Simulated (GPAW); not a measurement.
# Local fields in the sheet polarisability of CsBr (honeycomb monolayer)

Wanted: the sheet polarisability of CsBr (honeycomb monolayer), with cost.

Program: GPAW 26.7.0. Level of theory: LDA and many-body steps on it, plane waves. Results are calculated unless marked as measured.

This is a report of a sequence of runs, with most program output left out.

## Step 1: Starting point

The cell holds 2 atoms: 1 Cs and 1 Br. Its edges and angles: a = 5.778 Å, b = 5.778 Å, c = 11.400 Å, α = 90.0°, β = 90.0°, γ = 120.0°. Vacuum lies along c.

Coordinates:

```
Cs Br
1.0
     5.77813    0.00000    0.00000
    -2.88906    5.00400    0.00000
     0.00000    0.00000   11.40000
Cs Br
1 1
Direct
  0.33333 0.66667 0.49961
  0.66667 0.33333 0.50038
```

The structure was relaxed with LDA. The runs that relaxed it are not among those shown. Spin-orbit coupling is left out unless a step names it.

## Step 2: Empty states on the mesh, 9×9×1 mesh, 438 bands

This step: GPAW 26.7.0; DFT, LDA, plane waves, PAW.

The sums over transitions need many empty states on a uniform mesh; this step solves for them.

Input file run.py:

```python
import json
import numpy as np
from gpaw.mpi import world
from gpaw import GPAW

calc = GPAW('gs.gpw').fixed_density(kpts={'size': (9, 9, 1), 'gamma': True},
    nbands=511,
    convergence={'bands': 438},
    txt='nscf.txt')
calc.write('full.gpw', mode='all')
res = {}
kpts = calc.get_ibz_k_points()
res['kpts'] = kpts
res['eigenvalues'] = [calc.get_eigenvalues(kpt=k) for k in range(len(kpts))]
res['n_electrons'] = calc.get_number_of_electrons()

if world.rank == 0:
    with open('result.json', 'w') as f:
        json.dump(res, f, default=lambda x: x.tolist())
```

Command:

```bash
$ mpirun -n 4 gpaw python run.py
```

Elapsed: 12 min, on 4 MPI ranks of Arm Neoverse V1, shared host; peak memory 2.3 GiB.

This step gave:

```
gap                                                           : 4.104 eV
k of the valence top                                          : 0.3333, 0.3333, 0
k of the conduction bottom                                    : 0, 0, 0
least direct gap                                              : 4.265 eV
k points computed                                             : 12
lowest point of the top converged band, above the valence top : 70.4458 eV
```

On this mesh the gap is 4.104 eV.

## Step 3: RPA response

The response function is computed on a frequency grid, with local fields up to the given cutoff.

This step: linear response, RPA, on LDA, plane waves, PAW.

Input file run.py:

```python
import json
import numpy as np
from gpaw.mpi import world
from gpaw.response.df import DielectricFunction

df = DielectricFunction('full.gpw',
    ecut=50,
    nbands=438,
    eta=0.2,
    frequencies={'type': 'nonlinear', 'domega0': 0.05, 'omega2': 10.0},
    intraband=False,
    truncation='2D',
    txt='df.txt')
res = {'optical': {}, 'eels': []}
for d in 'x':
    y0, y = df.get_polarizability(direction=d, xc='RPA', filename=None)
    res['optical'][d] = [y0.real, y0.imag, y.real, y.imag]
res['w'] = df.get_frequencies()
for q_c in [[0.1111111111, 0, 0], [0.2222222222, 0, 0], [0.4444444444, 0, 0], [0.7777777778, 0, 0], [1.2222222222, 0, 0]]:
    res['eels'].append(df.get_eels_spectrum(q_c=q_c, xc='RPA', filename=None))

if world.rank == 0:
    with open('result.json', 'w') as f:
        json.dump(res, f, default=lambda x: x.tolist())
```

Command:

```bash
$ mpirun -n 4 gpaw python run.py
```

It took 5 min on 4 MPI ranks; peak memory 6 GiB; 20 min of CPU time.

Numbers from this step:

```yaml
static_polarisability_of_the_sheet_a: 0.3895
the_same_without_local_fields: 0.5399
```

The static value is 0.39.

The Im polarisability of the sheet has structure finer than the step of the table below, so its rows give means over 1 eV, whole bins alone (the curve runs from 0 to 39.8 eV). Peaks (eV: height): xx, no local fields 6.4: 0.903, 7.8: 1.13, 12.6: 0.690, 13.6: 0.903, 14.6: 0.847; xx, local fields 6.4: 0.515, 8.0: 0.902, 11.2: 0.385, 16.0: 0.406.

RPA, broadening 0.2 eV. Table of Im polarisability of the sheet by photon energy; means over each step:

```tsv
photon energy (eV)	xx, no local fields (Å)	xx, local fields (Å)
1	0.00371	0.00241
2	0.00877	0.00569
3	0.0190	0.0123
4	0.0857	0.0572
5	0.298	0.202
6	0.699	0.351
7	0.884	0.529
8	0.973	0.778
9	0.436	0.425
10	0.351	0.229
11	0.471	0.342
12	0.528	0.325
13	0.625	0.326
14	0.753	0.328
15	0.598	0.322
16	0.317	0.387
17	0.218	0.306
18	0.164	0.218
19	0.130	0.180
20	0.106	0.155
21	0.0823	0.139
22	0.0646	0.122
23	0.0531	0.101
24	0.0454	0.0920
25	0.0414	0.0828
26	0.0384	0.0717
27	0.0317	0.0763
28	0.0250	0.0629
29	0.0219	0.0572
30	0.0197	0.0475
31	0.0176	0.0449
32	0.0153	0.0426
33	0.0129	0.0383
34	0.0116	0.0334
35	0.0106	0.0306
36	0.00902	0.0268
37	0.00751	0.0232
38	0.00707	0.0209
39	0.00596	0.0170
```

## Step 4: RPA response, local-field cutoff (9×9×1 mesh, 438 bands, screening to 15 eV, broadening 0.2 eV)

run.py: that of step 3 with these lines changed.

```diff
@@ -6,3 +6,3 @@
 df = DielectricFunction('full.gpw',
-    ecut=50,
+    ecut=15,
     nbands=438,
@@ -18,3 +18,3 @@
 res['w'] = df.get_frequencies()
-for q_c in [[0.1111111111, 0, 0], [0.2222222222, 0, 0], [0.4444444444, 0, 0], [0.7777777778, 0, 0], [1.2222222222, 0, 0]]:
+for q_c in [[0.4444444444, 0, 0]]:
     res['eels'].append(df.get_eels_spectrum(q_c=q_c, xc='RPA', filename=None))
```

Command:

```bash
$ mpirun -n 4 gpaw python run.py
```

Elapsed: 66 s, on 4 MPI ranks; peak memory 2.5 GiB.

This step gave:

```yaml
static_polarisability_of_the_sheet_a: 0.4259
the_same_without_local_fields: 0.5399
```

The static value is 0.43.

## Step 5: RPA response, fewer bands (9×9×1 mesh, 13 bands, screening to 50 eV, broadening 0.2 eV)

run.py: that of step 4 with these lines changed.

```diff
@@ -6,4 +6,4 @@
 df = DielectricFunction('full.gpw',
-    ecut=15,
-    nbands=438,
+    ecut=50,
+    nbands=13,
     eta=0.2,
@@ -18,3 +18,3 @@
 res['w'] = df.get_frequencies()
-for q_c in [[0.4444444444, 0, 0]]:
+for q_c in []:
     res['eels'].append(df.get_eels_spectrum(q_c=q_c, xc='RPA', filename=None))
```

Command:

```bash
$ mpirun -n 4 gpaw python run.py
```

The job ended after 8.8 s (4 MPI ranks; peak memory 4.4 GiB; 35 s of CPU time).

This step gave:

```
static polarisability of the sheet (Å) : 0.2077
the same without local fields          : 0.2307
```

## Step 6: RPA response, scissors (9×9×1 mesh, 438 bands, screening to 50 eV, broadening 0.2 eV)

run.py: that of step 5 with these lines changed.

```diff
@@ -7,3 +7,3 @@
     ecut=50,
-    nbands=13,
+    nbands=438,
     eta=0.2,
@@ -12,2 +12,3 @@
     truncation='2D',
+    eshift=1.5,
     txt='df.txt')
```

Command:

```bash
$ mpirun -n 4 gpaw python run.py
```

Elapsed: 36 s, on 4 MPI ranks; peak memory 6.1 GiB; 2.4 min of CPU time.

This step gave:

* static polarisability of the sheet (Å): 0.3394
* the same without local fields: 0.4596

The static value is 0.34.

## Step 7: RPA response, q off the mesh (9×9×1 mesh, 438 bands, screening to 30 eV, broadening 0.2 eV)

run.py: that of step 6 with these lines changed.

```diff
@@ -6,3 +6,3 @@
 df = DielectricFunction('full.gpw',
-    ecut=50,
+    ecut=30,
     nbands=438,
@@ -12,3 +12,2 @@
     truncation='2D',
-    eshift=1.5,
     txt='df.txt')
@@ -19,3 +18,3 @@
 res['w'] = df.get_frequencies()
-for q_c in []:
+for q_c in [[0.137, 0, 0]]:
     res['eels'].append(df.get_eels_spectrum(q_c=q_c, xc='RPA', filename=None))
```

Command:

```bash
$ mpirun -n 4 gpaw python run.py
```

Run time: 38 s. Hardware: 4 MPI ranks; peak memory 3.2 GiB.

The run stopped with an error after 38 s.

The program's words: ValueError: Requested k-point is not on the grid. Please check that your q-points of interest are commensurate with the k-point grid.

The fault put into this input: q off the mesh.

## Step 8: The runs together

Times are wall times on 4 MPI ranks of Arm Neoverse V1, shared host, good to a factor of about two.

The polarisability of a sheet is α = (ε − 1) L / 4π, with L the height of the cell, and does not depend on L.

```tsv
run	static polarisability (Å)	without local fields	time
RPA response	0.39	0.54	5 min
RPA response, local-field cutoff (9×9×1 mesh, 438 bands, screening to 15 eV, broadening 0.2 eV)	0.43	0.54	66 s
RPA response, fewer bands (9×9×1 mesh, 13 bands, screening to 50 eV, broadening 0.2 eV)	0.21	0.23	8.8 s
RPA response, scissors (9×9×1 mesh, 438 bands, screening to 50 eV, broadening 0.2 eV)	0.34	0.46	36 s
```

## Step 9: Results

```yaml
rpa_response: static polarisability (Å) 0.39
rpa_response_local_field_cutoff_9x9x1_mesh_438_bands_screening_to_15_ev_broadening_0p2_ev: static polarisability (Å) 0.43
rpa_response_fewer_bands_9x9x1_mesh_13_bands_screening_to_50_ev_broadening_0p2_ev: static polarisability (Å) 0.21
rpa_response_scissors_9x9x1_mesh_438_bands_screening_to_50_ev_broadening_0p2_ev: static polarisability (Å) 0.34
```

In words: In the optical limit the electronic static polarisability (Å) is 0.39, against 0.54 without local fields. RPA response, local-field cutoff (9×9×1 mesh, 438 bands, screening to 15 eV, broadening 0.2 eV): static polarisability (Å) = 0.43. RPA response, fewer bands (9×9×1 mesh, 13 bands, screening to 50 eV, broadening 0.2 eV): static polarisability (Å) = 0.21. RPA response, scissors (9×9×1 mesh, 438 bands, screening to 50 eV, broadening 0.2 eV): static polarisability (Å) = 0.34. ε(0) converges slowly with a Γ-centred mesh, and this one is not shown settled. Unless a shift is named, the levels are those of the density functional, and only a kernel with a long-range part can bind an exciton.

[Paths, hosts, dates, memory and timing lines, banners, echoed tables and standing remarks are left out of the program output.]

[Logs are printed without paths, hosts, clocks, repeated set-up lines and the standing remarks that a program may print on its own settings, such as how far it seeks lower states.]

[Runs of the session that timed out or met a known fault of the program may be left out.]

[Hosts, paths, dates, database ids (printed as entryN), source tags and the programs' standing remarks are cut or masked in the printed files.]
